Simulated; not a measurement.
## Band gap of CsH (rocksalt (001) film, 3 layers) from density functionals to GW

What gap does each level of theory give for CsH (rocksalt (001) film, 3 layers), and in what time?

Main program and level: unnamed code; density functionals, hybrids and G0W0, plane waves, PAW.

Report form: the programs' logs are mostly left out.

### 1. The starting structure

The cell holds 6 atoms: 3 Cs and 3 H. Cell: a = 4.509 Å, b = 4.509 Å, c = 35.300 Å, α = 90.0°, β = 90.0°, γ = 90.0°. It derives from CsH. Vacuum lies along c.

The structure was relaxed with LDA (ions only). The runs that relaxed it are not among those shown. Spin-orbit coupling is left out unless a step names it. The default PAW set here is soft_2. Its files were made with PBE. The Coulomb interaction is cut off across the vacuum.

### 2. LDA on the 4×4×1 mesh

Levels along a band path and on the mesh show where this functional puts the band edges.

This step: DFT, LDA, plane waves, PAW.

input.yaml reads:

```yaml
crystal:
  lattice:
    - [4.5085128368, 0.0, 0.0]
    - [0.0, 4.5085128368, 0.0]
    - [0.0, 0.0, 35.3]
  atoms:
    - { symbol: Cs, position: [0.0, 0.0, 0.4145162091] }
    - { symbol: H, position: [0.5, 0.5, 0.4155705441] }
    - { symbol: Cs, position: [0.5, 0.5, 0.5] }
    - { symbol: H, position: [0.0, 0.0, 0.5] }
    - { symbol: Cs, position: [0.0, 0.0, 0.5854837909] }
    - { symbol: H, position: [0.5, 0.5, 0.5844294559] }
  periodic: [true, true, false]
kpoints:
  mp_grid: { grid: [4, 4, 1] }
  band_path:
    path: [[0, 0, 0], [0.5, 0, 0], [0.5, 0.5, 0], [0, 0.5, 0], [0, 0, 0]]
    npoints: 10
hamiltonian:
  xc: lda
scf:
  occupations: { method: fermi_dirac, width: 0.02 }
  n_extra_bands: 6
output:
  eigenvalues: true
  forces: true
  stress: true
  write_density: true
  write_potential: true
  elf: true
  volumetric_format: npy
```

Run with:

```console
$ dft run input.yaml --threads 4 --pin off --max-ram 17510MiB --backend cpu --events-out ev --progress --plain --runs-dir out
```

Elapsed: 7.2 s, on 4 threads of Arm Neoverse V2, shared host; peak memory 0.9 GiB.

Numbers from this step:

```yaml
filled_bands: 15
gap: 2.133 eV
valence_top_at: X
conduction_bottom_at: X
least_direct_gap: 2.133 eV
cell_height: 35.3 Å
thickness_between_outer_atoms: 6.035 Å
ionisation_potential_top_face: 3.306 eV
electron_affinity_top_face: 1.174 eV
```

Over mesh and path the gap is 2.133 eV, direct, at k = (0.500, 0.000, 0.000). The program's warnings for this run: xc potential rough in thin density.

### 3. LDA+SOC on the 4×4×1 mesh

This run has two-component orbitals with spin-orbit coupling.

This step: DFT, LDA with spin-orbit coupling, plane waves, PAW.

input.yaml, the sections that differ from step 2:

```yaml
kpoints:
  mp_grid: { grid: [4, 4, 1] }
  band_path:
    path: [[0.0, 0.0, 0.0], [0.5, 0.0, 0.0], [0.5, 0.5, 0.0], [0.0, 0.5, 0.0]]
    npoints: 1
scf:
  occupations: { method: fixed }
  n_extra_bands: 12
magnetization:
  noncollinear: true
  spin_orbit: true
# crystal, hamiltonian, output: as in step 2
```

It took 27 s on 4 threads; peak memory 2.2 GiB.

Numbers from this step:

```
gap                             : 2.131 eV
valence top at                  : X
conduction bottom at            : X
least direct gap                : 2.131 eV
cell height                     : 35.3 Å
thickness between outer atoms   : 6.035 Å
ionisation potential (top face) : 3.308 eV
electron affinity (top face)    : 1.176 eV
```

Over mesh and listed points the gap is 2.131 eV, direct, at k = (0.500, 0.000, 0.000). LDA+SOC against LDA: 2.131 − 2.133 = −0.002 eV, with the same mesh, set of files (read in its fully relativistic form for the spin-orbit run) and cutoff, and both edges at the same k points. The spin-orbit run sees mesh and listed points alone, so its gap is an upper bound: the coupling can move an edge off these points, and the change over the zone, its sign included where it is small, is not known.

### 4. HSE06 on the 4×4×1 mesh

HSE06 mixes in a quarter of exact exchange at short range.

This step: DFT, HSE06, plane waves, PAW.

Edit input.yaml of step 3 so:

```diff
@@ -19,16 +19,7 @@
 hamiltonian:
-  xc: lda
+  xc: hse06
 scf:
   occupations: { method: fixed }
-  n_extra_bands: 12
-magnetization:
-  noncollinear: true
-  spin_orbit: true
+  n_extra_bands: 6
 output:
   eigenvalues: true
-  forces: true
-  stress: true
-  write_density: true
-  write_potential: true
-  elf: true
-  volumetric_format: npy
```

Wall time 2.2 min (4 threads); peak memory 2.6 GiB.

Numbers from this step:

```yaml
gap: 3.202 eV
valence_top_at: X
conduction_bottom_at: Γ
least_direct_gap: 3.387 eV
ionisation_potential_top_face: 3.711 eV
electron_affinity_top_face: 0.5083 eV
exact_exchange_fraction: 0.25
```

Over mesh and listed points the gap is 3.202 eV, from k = (0.500, 0.000, 0.000) to k = Γ. The least direct gap found is 3.387 eV, at k = (0.500, 0.000, 0.000). HSE06 against LDA: 3.202 − 2.133 = +1.069 eV. Mesh, set of files and cutoff are the same, but the conduction bottom lies at another k point, so this need not be the shift of one pair of states.

### 5. G0W0@LDA, 4×4×1 mesh, 491 empty bands, screening to 45 eV

G0W0 replaces the xc potential by a self-energy built once from the orbitals of the start. Levels are corrected in the window of bands that the input names, at points of the mesh.

This step: G0W0 on LDA, plane waves, PAW.

Edit input.yaml of step 4 so:

```diff
@@ -15,11 +15,12 @@
   mp_grid: { grid: [4, 4, 1] }
-  band_path:
-    path: [[0.0, 0.0, 0.0], [0.5, 0.0, 0.0], [0.5, 0.5, 0.0], [0.0, 0.5, 0.0]]
-    npoints: 1
 hamiltonian:
-  xc: hse06
+  xc: lda
 scf:
   occupations: { method: fixed }
-  n_extra_bands: 6
-output:
-  eigenvalues: true
+  convergence: { dr2_threshold: 1.0e-10 }
+gw:
+  n_empty_bands: 491
+  ecut_chi: 45.0
+  qp_bands: [v2, c2]
+  qp_kpoints: band_edges
+  screening: { model: contour_deformation }
```

Run time: 2.6 min. Hardware: 4 threads; peak memory 4.8 GiB; 9.9 min of CPU time.

This step gave:

* bands summed: 506
* plane waves in the screening matrix: 531
* G0W0 gap over the corrected points: 4.380 eV
* k of the valence top: 0, -0.5, 0
* k of the conduction bottom: 0, 0, 0
* starting gap on the mesh: 2.133 eV
* Z at the valence top: 0.7480
* Z at the conduction bottom: 0.8800
* least direct G0W0 gap over the corrected points: 4.522 eV

Over all 6 irreducible mesh points the G0W0 gap is 4.380 eV, from k = (0.000, -0.500, 0.000) to k = Γ. The LDA gap of this run on the mesh is 2.133 eV. Other states bound it: the two that bound the G0W0 gap lie 2.575 eV apart in LDA, so state for state the correction is 4.380 − 2.575 = +1.805 eV, while gap against gap it is 4.380 − 2.133 = +2.247 eV. The program marks 1 of the 24 corrected levels as in doubt (energies apart), neither edge state among them.

### 6. Gap and time by level

Each gap is the least one over the points named; times are wall times on shared hosts, not benchmarks. A G0W0 time includes the run's own self-consistent start. Runs with listed points see these and the mesh alone, so an edge that moves elsewhere is missed. Rows marked * are further runs, not shown as steps, whose inputs differ from the G0W0 step on the same start in the columns given; solver thresholds can differ too. Symmetry makes (0.500, 0.000, 0.000) and (0.000, -0.500, 0.000) one point.

```
    level   mesh       files, cutoff  bands summed, screening                         points  gap (eV)             valence top      conduction bottom  least direct gap (eV)     time
      LDA  4×4×1  soft_2 PAW, 420 eV                        -                  mesh and path     2.133   (0.500, 0.000, 0.000)  (0.500, 0.000, 0.000)                  2.133    7.2 s
  LDA+SOC  4×4×1  soft_2 PAW, 420 eV                        -         mesh and listed points     2.131   (0.500, 0.000, 0.000)  (0.500, 0.000, 0.000)                  2.131     27 s
    HSE06  4×4×1  soft_2 PAW, 420 eV                        -         mesh and listed points     3.202   (0.500, 0.000, 0.000)                      Γ                  3.387  2.2 min
G0W0@LDA*  4×4×1  soft_2 PAW, 420 eV               218, 25 eV  all 6 irreducible mesh points     4.242  (0.000, -0.500, 0.000)                      Γ                  4.460     44 s
 G0W0@LDA  4×4×1  soft_2 PAW, 420 eV               506, 45 eV  all 6 irreducible mesh points     4.380  (0.000, -0.500, 0.000)                      Γ                  4.522  2.6 min
```

### 7. Results

| Item | Value |
| --- | --- |
| LDA, over mesh and path | 2.133 eV |
| LDA+SOC, over mesh and listed points | 2.131 eV |
| HSE06, over mesh and listed points | 3.202 eV |
| G0W0@LDA (506 bands, 4×4×1), over all 6 irreducible mesh points | 4.380 eV |
| known limits | finite bands, screening cutoff and k mesh; no spin-orbit coupling in G0W0; screening cutoff under 40 eV in some runs |

In words: The rows run from 2.131 eV (LDA+SOC) to 4.380 eV (G0W0@LDA (506 bands, 4×4×1)). They differ in bands and screening cutoff of G0W0 and the points over which the gap was sought as well as in level, so only pairs that share these are like for like. LDA+SOC against LDA: 2.131 − 2.133 = −0.002 eV, with the same mesh, set of files (read in its fully relativistic form for the spin-orbit run) and cutoff, and both edges at the same k points. The spin-orbit run sees mesh and listed points alone, so its gap is an upper bound: the coupling can move an edge off these points, and the change over the zone, its sign included where it is small, is not known. G0W0@LDA (506 bands, 4×4×1) moves the gap of its own start on the mesh by 4.380 − 2.133 = +2.247 eV, with other states at the edges (they lie 2.575 eV apart at the start). Both edges that LDA shows over mesh and path lie at k points where levels were corrected. G0W0 has the conduction bottom at another k point than that. Levels at other points were not corrected, so a lower G0W0 gap elsewhere in the zone is not ruled out. What spin-orbit coupling does to the G0W0 levels was not computed, so no sum with the G0W0 gap is formed. For G0W0@LDA: from 218 bands and 25 eV to 506 bands and 45 eV the gap moves by 4.380 − 4.242 = +0.138 eV; bands and screening cutoff rise together, so their parts are not told apart. Two runs can't test a law of convergence, so the limit is not known. For G0W0@LDA (506 bands, 4×4×1): the program marks 1 of the 24 corrected levels as in doubt (energies apart), neither edge state among them. The G0W0 runs are scalar-relativistic. No pair of G0W0 runs that differ in the mesh alone is shown (4×4×1 is a supercell whose nearest images lie 18 Å apart), so the error from the mesh is not known here. G0W0 is shown with one set of atomic data (soft_2 PAW), so the error from the files is not known here. A screening cutoff under 40 eV is crude: G0W0@LDA with 218 bands at 25 eV.

[Paths, hosts, dates, memory and timing lines, banners, echoed tables and standing remarks are left out of the program output.]

[Logs are printed without paths, hosts, clocks, repeated set-up lines and the standing remarks that a program may print on its own settings, such as how far it seeks lower states.]

[Runs of the session that timed out or met a known fault of the program may be left out.]

[Cells called generated may have been cut or substituted from an entry of the Crystallography Open Database or the Materials Project.]

[Hosts, paths, dates, database ids (printed as entryN), source tags and the programs' standing remarks are cut or masked in the printed files.]
